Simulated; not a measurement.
# InTe monolayer under uniaxial strain along a, the zigzag direction, with the width clamped, part 2 of 3

Wanted: the shifts of the zone-centre modes of InTe monolayer with strain.

DFT PBE, scalar-relativistic, plane waves, PAW; PAW set soft_1.

So far: Set-up; Relaxation.

## 3. Tight relaxation

Phonons need small forces and stress, so the relaxation is finished with tight tolerances on 9×9×1 k points.

Contents of input.yaml:

```yaml
crystal:
  lattice:
    - [4.383239342, 0.0, 0.0]
    - [-2.191619671, 3.7959966211, 0.0]
    - [0.0, 0.0, 34.500008]
  atoms:
    - { symbol: In, position: [0.3333333333, 0.6666666667, 0.3597463022] }
    - { symbol: In, position: [0.3333333333, 0.6666666667, 0.2779347093] }
    - { symbol: Te, position: [0.6666666667, 0.3333333333, 0.3998381146] }
    - { symbol: Te, position: [0.6666666667, 0.3333333333, 0.2378428969] }
  periodic: [true, true, false]
kpoints:
  mp_grid: { grid: [9, 9, 1] }
hamiltonian:
  xc: pbe
  pseudopotentials: { kind: paw, paw: { folder: soft_1 } }
scf:
  occupations: { method: fixed }
output:
  forces: true
  stress: true
  eigenvalues: true
  write_density: true
  write_potential: true
  elf: true
  volumetric_format: npy
relax:
  adjacent_minimum: "off"
  f_tol: 0.001
  max_steps: 60
  cell: { stress_2d_tol: 0.002 }
```

On the command line:

```
dft run input.yaml --threads 4 --pin off --max-ram 16384MiB --backend cpu --events-out ev --progress --plain --runs-dir out
```

Numbers of over 12 decimals in the logs are rounded to 6 here.

The log of the run:

```text
[...]
Crystal: 4 atoms, lattice volume = 574.037 Å³
Basis set: ecut = 420 eV, 11293 PW (Γ), exchange–correlation on 60×60×480 points (8 copies of the dense FFT grid, shifted against one another)
Bands: 35, of which v1, the nominal top of the filled ones, is band 29 counted from 1 (28 counted from 0)
Symmetry: 12 space group operations
[...]
--- Relaxed structure (1 steps of the walk, 1 accepted, 1 SCFs on fresh bases) ---
[...]
cell:  # Å, volume = 574.0374 Å³
    - [4.383239, 0.0, 0.0]
    - [-2.191620, 3.795997, 0.0]
    - [0.0, 0.0, 34.500008]
  atoms:
    - { symbol: In, position: [0.333333, 0.666667, 0.3597463022] }
    - { symbol: In, position: [0.333333, 0.666667, 0.277935] }
    - { symbol: Te, position: [0.666667, 0.333333, 0.3998381146] }
    - { symbol: Te, position: [0.666667, 0.333333, 0.2378428969] }
[key lines of the parts left out:]
SCF converged after 8 iterations
Free energy (F): -25157.298708 eV
Fermi energy:    -5.411886 eV
P = ½ c Tr σ = -0.0003 N/m
```

The job ended after 13 s (4 threads of Intel Xeon Platinum 8488C (Sapphire Rapids), shared host; peak memory 1.1 GiB).

Little changed from the start: no atom moved by 0.005 Å and no cell edge by 0.1 %.

ELF in the ac plane at fractional y = 0.333, with atoms of Te within 0.2 Å of it. It is the smooth field of the valence electrons, not physical close to the nuclei.

Ten even steps from '_' (0.00) to '@' (0.71), each cell a mean:
```
____________________________
____________________________
____________________________
____________________________
____________________________
____________________________
____________________________
____________________________
____________________________
____________________________
____________________________
____________________________
__________..::--========::..
==..____--##@@@@@@@@@@@@@@%%
##--::::**%%%%++::..::==##%%
----------====++++++++++====
--==++==--::..............::
++--::--==**####**++++**####
##--..::++@@%%**==----++%%@@
::______..==##%%@@@@@@@@##++
______________..........____
____________________________
____________________________
____________________________
```
Columns run along a (4.4 Å), rows up along c (34.5 Å). Atoms in or near the plane, at fractional coordinates: Te at (0.67, 0.40), Te at (0.67, 0.24).

Electrostatic potential energy in the ac plane at fractional y = 0.333, with atoms of Te within 0.2 Å of it. With pseudopotentials it is smooth inside the atoms' cores, unlike the true potential.

Values in eV, 24 rows by 14 columns, each cell a mean:
```
  0   0   0   0   0   0   0   0   0   0   0   0   0   0
  0   0   0   0   0   0   0   0   0   0   0   0   0   0
  0   0   0   0   0   0   0   0   0   0   0   0   0   0
  0   0   0   0   0   0   0   0   0   0   0   0   0   0
  0   0   0   0   0   0   0   0   0   0   0   0   0   0
  0   0   0   0   0   0   0   0   0   0   0   0   0   0
  0   0   0   0   0   0   0   0   0   0   0   0   0   0
  0   0   0   0   0   0   0   0   0   0   0   0   0   0
  0   0   0   0   0   0   0   0   0   0   0   0   0   0
  0   0   0   0   0   0   0   0   0   0   0   0   0   0
  0   0   0   0   0   0   0   0   0   0   0   0   0   0
  0   0   0   0   0   0   0   0   0   0   0   0   0   0
  0   0   0   0   0   0   0   0   0   0   0   0   0   0
 -1  -1  -1  -1  -1  -2  -4  -8 -10 -12 -11  -9  -5  -2
 -4  -3  -3  -3  -4  -7 -15 -21 -15  -9 -13 -21 -18  -9
 -4  -5  -6  -6  -5  -3  -3  -3  -4  -5  -4  -3  -3  -3
 -3  -3  -4  -3  -3  -2  -2  -1  -1  -1  -1  -1  -1  -2
 -5  -5  -6  -6  -5  -5  -7 -11 -13 -12 -13 -12  -8  -5
 -3  -2  -1  -2  -2  -6 -13 -20 -15 -10 -13 -20 -16  -8
  0   0   0   0   0   0  -1  -1  -2  -2  -2  -1  -1  -1
  0   0   0   0   0   0   0   0   0   0   0   0   0   0
  0   0   0   0   0   0   0   0   0   0   0   0   0   0
  0   0   0   0   0   0   0   0   0   0   0   0   0   0
  0   0   0   0   0   0   0   0   0   0   0   0   0   0
```
Columns run along a (4.4 Å; values clipped at the 3rd and 97th percentile), rows up along c (34.5 Å). Atoms in or near the plane, at fractional coordinates: Te at (0.67, 0.40), Te at (0.67, 0.24).

Valence density in the ac plane at fractional y = 0.333, with atoms of Te within 0.2 Å of it. It is the smooth field of the valence electrons, not physical close to the nuclei.

Ten steps, logarithmic in the rise over the least value, from '0' (0.00 × 1e0 e/Å³) to '9' (9.45 × 1e0 e/Å³), each cell a mean:
```
00000000000000
00000000000000
00000000000000
00000000000000
00000000000000
00000000000000
00000000000000
00000000000000
00000000000000
00000000000000
00000000000000
00000000000000
00000000000000
00000123454321
21111236899743
11111111222111
11111000000000
21112224566432
11001236899742
00000001111100
00000000000000
00000000000000
00000000000000
00000000000000
```
Columns run along a (4.4 Å), rows up along c (34.5 Å). Atoms in or near the plane, at fractional coordinates: Te at (0.67, 0.40), Te at (0.67, 0.24).

The largest force component left is 0.42 meV/Å, within the tolerances set.

## 4. Modes at rest

The force constants come from the linear response of the density to a displacement.

The modes at rest are the reference of the series.

Edit input.yaml of step 3 so:

```diff
@@ -19,13 +19,4 @@
 output:
-  forces: true
-  stress: true
   eigenvalues: true
-  write_density: true
-  write_potential: true
-  elf: true
-  volumetric_format: npy
-relax:
-  adjacent_minimum: "off"
-  f_tol: 0.001
-  max_steps: 60
-  cell: { stress_2d_tol: 0.002 }
+phonons:
+  method: dfpt
```

The log of the run:

```text
Warning: crystal.symmetry: narrowed to the stabiliser of the run's FFT grids — unitary ops 12 → 6. A phonons.method: dfpt run fills in the rows of the dynamical matrix that it does not solve by its symmetry operations, which is exact only for operations that map its FFT grids onto themselves: filled in by any other, the frequencies could depend on the order in which like atoms are typed, or, by more than the grids' own error, on where the crystal sits among the grids' points. Excluded: 6 operations. The run can therefore solve more perturbations, solve them on more k-points, or both, and cost more. [rest of the remark cut]
[...]
Crystal: 4 atoms, lattice volume = 574.037 Å³
Basis set: ecut = 420 eV, 11293 PW (Γ), exchange–correlation on 60×60×480 points (8 copies of the dense FFT grid, shifted against one another)
Bands: 35, of which v1, the nominal top of the filled ones, is band 29 counted from 1 (28 counted from 0)
Symmetry: 12 space group operations
k-points: 25 of 81 (irreducible under 2 space group operations, time reversal used)
[...]
SCF iter  12: F=-25157.298708 eV  HF=-25157.298708 eV  |F-HF|=6.55e-11  |Δ(HF+E_count)|=  1.09e-11  Δρ=3.33e-8  dr2=1.16e-11  ethr=1.00e-12  ⟨swp⟩=27.7  Hψ=8769  notcnv=0
SCF 1 converged in 12 iterations: F = -25157.298708 eV  dr2 = 1.16e-11
[...]
DFPT response loops at Γ: preconditioner auto → none (the input reference at scf.mixing.eps_inf says where Resta's filter doesn't serve); β = 0.50; Broyden in place of MSR1
SCF converged after 12 iterations
Free energy (F): -25157.298708 eV
[...]
Internal energy: -25157.298708 eV  (E = F + TS)
E sigma→0 (E₀):  -25157.298708 eV
Fermi energy:    -5.411887 eV
[...]
--- Band table (eV; the first three rows and the last of 25) ---
  k-point 0: bands = [... 25 lower, -5.8386, -5.7302, -5.7302, -5.4638, -4.0668, -3.1874, -1.6593 (-1.6593°), -1.6593 (-1.6593°), ... 2 higher]
  k-point 1: bands = [... 25 lower, -6.3540, -5.9959, -5.8678, -5.4119, -3.5228, -2.6939, -1.9483, -1.4936 (-1.4936°), ... 2 higher]
  k-point 2: bands = [... 25 lower, -6.9514, -6.3379, -6.1738, -5.5271, -3.2270, -2.9915, -1.4131 (-1.4131°), -1.2177 (-1.2177°), ... 2 higher]
  k-point 24: bands = [... 25 lower, -7.5690, -7.2878, -6.7715, -6.0016, -3.0573, -2.6170, -1.8807, -0.8725, ... 2 higher]
  ° read free of the cell's end (the report's vacuum.weakly_bound_levels)
--- Phonons (Γ-DFPT): 8 representative perturbations + reference, on 25 of 81 k-points (Σ response iterations 32) ---
  ASR residual: 1.585e-5 → 0.000e0 eV/Å²; symmetrization residual: 4.916e-5 eV/Å²
  The last average, over the group as it would stand without the narrowing to the FFT grids, took up to 7.776e-6 eV/Å² of the zone centre's force constants
  ASR residual per site (eV/Å²): 4.77e-6 1.59e-5 5.60e-6 5.17e-6
  Γ frequencies (cm⁻¹): 0.00 0.00 0.00 31.24 31.24 79.46 130.47 130.47 134.89 134.89 152.68 194.03
  non-analytic LO–TO correction: not included (Born effective charges unavailable; polar crystals: no LO–TO splitting at Γ)
```

Run time: 94 s. Hardware: 4 threads; peak memory 2.3 GiB.

The column dr2 measures how far the density is from self-consistency, as an energy; F and HF (Harris–Foulkes) agree once it is small.

Numbers from this step:

```
sum-rule residual before enforcement                    : 1.59e-5 eV/Å²
point group                                             : -6m2
highest optical mode at the zone centre (no LO-TO term) : 194.0 cm⁻¹
lowest optical zone-centre mode                         : 31.24 cm⁻¹
```

Without the LO-TO term. Patterns of degenerate modes are one choice out of their space. Modes at Γ, with each element's share of the kinetic energy:

| mode | frequency (cm⁻¹) | symmetry | In % | Te % |
| --- | --- | --- | --- | --- |
| 1 | 0.0 | acoustic | 47 | 53 |
| 2 | 0.0 | acoustic | 47 | 53 |
| 3 | 0.0 | acoustic | 47 | 53 |
| 4 | 31.2 | E'' | 49 | 51 |
| 5 | 31.2 | E'' | 49 | 51 |
| 6 | 79.5 | A1' | 15 | 85 |
| 7 | 130.5 | E'' | 51 | 49 |
| 8 | 130.5 | E'' | 51 | 49 |
| 9 | 134.9 | E' | 53 | 47 |
| 10 | 134.9 | E' | 53 | 47 |
| 11 | 152.7 | A2'' | 53 | 47 |
| 12 | 194.0 | A1' | 85 | 15 |

Displacements in mode 5 (31.2 cm⁻¹), the largest set to 1:
```
In1  1.00  0.57  0.00
In2 -1.00 -0.57  0.00
Te3  0.97  0.55  0.00
Te4 -0.97 -0.55  0.00
```

Displacements in mode 7 (130.5 cm⁻¹), the largest set to 1:
```
In1  1.00 -0.11  0.00
In2 -1.00  0.11  0.00
Te3 -0.93  0.10  0.00
Te4  0.93 -0.10  0.00
```

Before it was imposed, the acoustic sum rule was missed by 1.6e-5 eV/Å². Small misses are needed for a sound result but don't prove that mesh and cutoff are converged. The lowest optical mode is real, 31.2 cm⁻¹.

## 5. A member of the series: uniaxial strain of +5 % along a, the zigzag direction, with the width clamped

The cell takes a uniaxial strain of +5 % along a, the zigzag direction, with the width clamped. The cell is held, and the atoms relax in it.

Contents of input.yaml:

```yaml
crystal:
  lattice:
    - [4.6024013091, 0.0, 0.0]
    - [-2.3012006545, 3.7959966211, 0.0]
    - [0.0, 0.0, 34.500008]
  atoms:
    - { symbol: In, position: [0.3311282963, 0.6622565926, 0.3598444648] }
    - { symbol: In, position: [0.3311282963, 0.6622565926, 0.2778365467] }
    - { symbol: Te, position: [0.6688717037, 0.3377434074, 0.3985551902] }
    - { symbol: Te, position: [0.6688717037, 0.3377434074, 0.2391258213] }
  periodic: [true, true, false]
kpoints:
  mp_grid: { grid: [9, 9, 1] }
hamiltonian:
  xc: pbe
  pseudopotentials: { kind: paw, paw: { folder: soft_1 } }
scf:
  occupations: { method: gaussian, width: 0.02 }
output:
  forces: true
  stress: true
  eigenvalues: true
relax:
  adjacent_minimum: "off"
  f_tol: 0.001
  max_steps: 60
```

The log of the run:

```text
[...]
F+E_penalty+E_count = -25157.25021946 eV   max|allowed force component| = 7.262e-5 eV/Å
  cell:  # Å, volume = 602.7393 Å³
    - [4.6024013091, -3.031087038352802e-11, 0.0]
    - [-2.301200654525, 3.795997, 0.0]
    - [0.0, 0.0, 34.500008]
  atoms:
    - { symbol: In, position: [0.330613, 0.661226, 0.359871] }
    - { symbol: In, position: [0.330613, 0.661226, 0.277810] }
    - { symbol: Te, position: [0.669387, 0.338774, 0.398226] }
    - { symbol: Te, position: [0.669387, 0.338774, 0.239455] }
[key lines of the parts left out:]
SCF converged after 5 iterations
Free energy (F): -25157.250219 eV
Fermi energy:    -4.873056 eV
P = ½ c Tr σ = -1.1223 N/m
```

Wall time 33 s (4 threads); peak memory 1.1 GiB; 2.2 min of CPU time.

Step by step:

| step | energy less that of the first step (eV) | largest force component (eV/Å) |
| --- | --- | --- |
| 1 | 0.0000 | 0.0592 |
| 2 | -0.0001 | 0.0627 |
| 3 | -0.0009 | 0.0047 |
| 4 | -0.0009 | 0.0001 |

Forces are held to the 4 operations that the run works with; a distortion that breaks them can't arise in this run.

The atoms that moved most (Å):

| atom | dx | dy | dz | length |
| --- | --- | --- | --- | --- |
| Te4 | 0.000 | 0.004 | 0.011 | 0.012 |
| Te3 | 0.000 | 0.004 | -0.011 | 0.012 |

Final coordinates:

```xyz
4
Lattice="4.6024 0.0000 0.0000 -2.3012 3.7960 0.0000 0.0000 0.0000 34.5000" Properties=species:S:1:pos:R:3
In    0.0000    2.5100   12.4156
In    0.0000    2.5100    9.5844
Te    2.3012    1.2860   13.7388
Te    2.3012    1.2860    8.2612
```

This step gave:

```yaml
gap_on_the_k_mesh: 0.9137 eV
area_per_atom: 4.368 Å²
```

The largest force component left is 0.073 meV/Å.

## 6. Zone-centre modes of the member: uniaxial strain of +5 % along a, the zigzag direction, with the width clamped

The zone-centre modes follow for uniaxial strain of +5 % along a, the zigzag direction, with the width clamped.

Contents of input.yaml:

```yaml
crystal:
  lattice:
    - [4.6024013091, 0.0, 0.0]
    - [-2.3012006545, 3.7959966211, 0.0]
    - [0.0, 0.0, 34.500008]
  atoms:
    - { symbol: In, position: [0.3306130431, 0.6612260862, 0.3598710063] }
    - { symbol: In, position: [0.3306130431, 0.6612260862, 0.2778100052] }
    - { symbol: Te, position: [0.6693869569, 0.3387739138, 0.3982261682] }
    - { symbol: Te, position: [0.6693869569, 0.3387739138, 0.2394548433] }
  periodic: [true, true, false]
kpoints:
  mp_grid: { grid: [9, 9, 1] }
hamiltonian:
  xc: pbe
  pseudopotentials: { kind: paw, paw: { folder: soft_1 } }
scf:
  occupations: { method: fixed }
output:
  eigenvalues: true
phonons:
  method: dfpt
```

The log of the run:

```text
[...]
Crystal: 4 atoms, lattice volume = 602.739 Å³
Basis set: ecut = 420 eV, 11817 PW (Γ), exchange–correlation on 64×64×480 points (8 copies of the dense FFT grid, shifted against one another)
Bands: 35, of which v1, the nominal top of the filled ones, is band 29 counted from 1 (28 counted from 0)
Symmetry: 4 space group operations
k-points: 25 of 81 (irreducible under 2 space group operations, time reversal used)
[...]
SCF iter  11: F=-25157.250219 eV  HF=-25157.250219 eV  |F-HF|=2.91e-11  |Δ(HF+E_count)|=  2.18e-10  Δρ=8.30e-8  dr2=4.07e-11  ethr=1.00e-12  ⟨swp⟩=26.0  Hψ=9439  notcnv=0
SCF 1 converged in 11 iterations: F = -25157.250219 eV  dr2 = 4.07e-11
[...]
SCF converged after 11 iterations
Free energy (F): -25157.250219 eV
[...]
Internal energy: -25157.250219 eV  (E = F + TS)
E sigma→0 (E₀):  -25157.250219 eV
Fermi energy:    -5.330065 eV
[...]
--- Band table (eV; the first three rows and the last of 25) ---
  k-point 0: bands = [... 25 lower, -6.0340, -5.9245, -5.8115, -5.4101, -4.4163, -3.4942, -1.9794 (-1.9794°), -1.7700 (-1.7700°), ... 2 higher]
  k-point 1: bands = [... 25 lower, -6.3752, -6.3172, -6.1740, -5.3301, -3.8886, -3.1057, -2.0242, -1.8024 (-1.8024°), ... 2 higher]
  k-point 2: bands = [... 25 lower, -6.8521, -6.6634, -6.4841, -5.4612, -3.6026, -3.2693, -1.5783, -1.5070, ... 2 higher]
  k-point 24: bands = [... 25 lower, -7.5206, -7.2939, -6.7011, -5.9890, -3.0624, -2.5429, -1.8361, -0.9608, ... 2 higher]
  ° read free of the cell's end (the report's vacuum.weakly_bound_levels)
[...]
ASR residual: 1.456e-4 → 0.000e0 eV/Å²; symmetrization residual: 5.946e-5 eV/Å²
[...]
ASR residual per site (eV/Å²): 1.35e-4 1.46e-4 8.29e-5 9.14e-5
[...]
```

Wall time 2 min (4 threads); peak memory 2.3 GiB; 7.4 min of CPU time.

This step gave:

| Property | Result |
| --- | --- |
| sum-rule residual before enforcement | 1.46e-4 eV/Å² |
| point group | mm2 |
| highest optical mode at the zone centre (no LO-TO term) | 186.7 cm⁻¹ |
| lowest optical zone-centre mode | 30.38 cm⁻¹ |

Without the LO-TO term. Patterns of degenerate modes are one choice out of their space. The modes at Γ (shares of kinetic energy by element, %):

| mode | frequency (cm⁻¹) | symmetry | In % | Te % |
| --- | --- | --- | --- | --- |
| 1 | 0.0 | acoustic | 47 | 53 |
| 2 | 0.0 | acoustic | 47 | 53 |
| 3 | 0.0 | acoustic | 47 | 53 |
| 4 | 30.4 | B1 | 49 | 51 |
| 5 | 31.6 | A2 | 50 | 50 |
| 6 | 76.5 | A1 | 13 | 87 |
| 7 | 122.6 | A2 | 50 | 50 |
| 8 | 127.0 | B1 | 51 | 49 |
| 9 | 127.9 | B2 | 53 | 47 |
| 10 | 131.5 | A1 | 53 | 47 |
| 11 | 144.2 | B1 | 53 | 47 |
| 12 | 186.7 | A1 | 87 | 13 |

The lowest optical mode is real, 30.4 cm⁻¹, and the highest lies at 186.7 cm⁻¹.

For the highest optical mode at the zone centre (no LO-TO term), step 4 gave 194 cm⁻¹; this run, with strain 5 %, gives 187 cm⁻¹ (-4 %).

## 7. Relaxation of a member: uniaxial strain of -3 % along a, the zigzag direction, with the width clamped

The cell takes a uniaxial strain of -3 % along a, the zigzag direction, with the width clamped. The cell is held, and the atoms relax in it.

Contents of input.yaml:

```yaml
crystal:
  lattice:
    - [4.2517421618, 0.0, 0.0]
    - [-2.1258710809, 3.7959966211, 0.0]
    - [0.0, 0.0, 34.500008]
  atoms:
    - { symbol: In, position: [0.3345279566, 0.6690559132, 0.3597000432] }
    - { symbol: In, position: [0.3345279566, 0.6690559132, 0.2779809683] }
    - { symbol: Te, position: [0.6654720434, 0.3309440868, 0.4004661855] }
    - { symbol: Te, position: [0.6654720434, 0.3309440868, 0.237214826] }
  periodic: [true, true, false]
kpoints:
  mp_grid: { grid: [9, 9, 1] }
hamiltonian:
  xc: pbe
  pseudopotentials: { kind: paw, paw: { folder: soft_1 } }
scf:
  occupations: { method: gaussian, width: 0.02 }
output:
  forces: true
  stress: true
  eigenvalues: true
relax:
  adjacent_minimum: "off"
  f_tol: 0.001
  max_steps: 60
```

The log of the run:

```text
[...]
Crystal: 4 atoms, lattice volume = 556.816 Å³
Basis set: ecut = 420 eV, 10897 PW (Γ), exchange–correlation on 60×60×480 points (8 copies of the dense FFT grid, shifted against one another)
Bands: 35, of which v1, the nominal top of the filled ones, is band 29 counted from 1 (28 counted from 0)
Symmetry: 4 space group operations
[...]
F+E_penalty+E_count = -25157.27824091 eV   max|allowed force component| = 1.317e-4 eV/Å
  cell:  # Å, volume = 556.8163 Å³
    - [4.2517421618, 0.0, 0.0]
    - [-2.1258710809, 3.7959966211, 0.0]
    - [0.0, 0.0, 34.500008]
  atoms:
    - { symbol: In, position: [0.335152, 0.670303, 0.359678] }
    - { symbol: In, position: [0.335152, 0.670303, 0.278003] }
    - { symbol: Te, position: [0.664848, 0.329697, 0.400777] }
    - { symbol: Te, position: [0.664848, 0.329697, 0.236904] }
[key lines of the parts left out:]
SCF converged after 5 iterations
Free energy (F): -25157.278241 eV
Fermi energy:    -4.669767 eV
P = ½ c Tr σ = 0.8400 N/m
```

Wall time 31 s (4 threads); peak memory 1.1 GiB.

Relaxation path:

| step | energy less that of the first step (eV) | largest force component (eV/Å) |
| --- | --- | --- |
| 1 | 0.0000 | 0.0697 |
| 2 | 0.0001 | 0.0893 |
| 3 | -0.0011 | 0.0049 |
| 4 | -0.0011 | 0.0001 |

Relaxation step 2 was tried and not accepted.

The run keeps the 4 symmetry operations that it works with, so distortions that break them were not tested.

The atoms that moved most (Å):

| atom | dx | dy | dz | length |
| --- | --- | --- | --- | --- |
| Te4 | 0.000 | -0.005 | -0.011 | 0.012 |
| Te3 | 0.000 | -0.005 | 0.011 | 0.012 |

Final coordinates:

```xyz
4
Lattice="4.2517 0.0000 0.0000 -2.1259 3.7960 0.0000 0.0000 0.0000 34.5000" Properties=species:S:1:pos:R:3
In    0.0000    2.5445   12.4089
In    0.0000    2.5445    9.5911
Te    2.1259    1.2515   13.8268
Te    2.1259    1.2515    8.1732
```

This step gave:

- gap on the k-mesh: 1.605 eV
- area per atom: 4.035 Å²

The largest force component left is 0.13 meV/Å.

[end of part 2 of 3]

[Logs are printed without paths, hosts, clocks, repeated set-up lines and the standing remarks that a program may print on its own settings, such as how far it seeks lower states.]

[Hosts, paths, dates, database ids (printed as entryN), source tags and the programs' standing remarks are cut or masked in the printed files.]
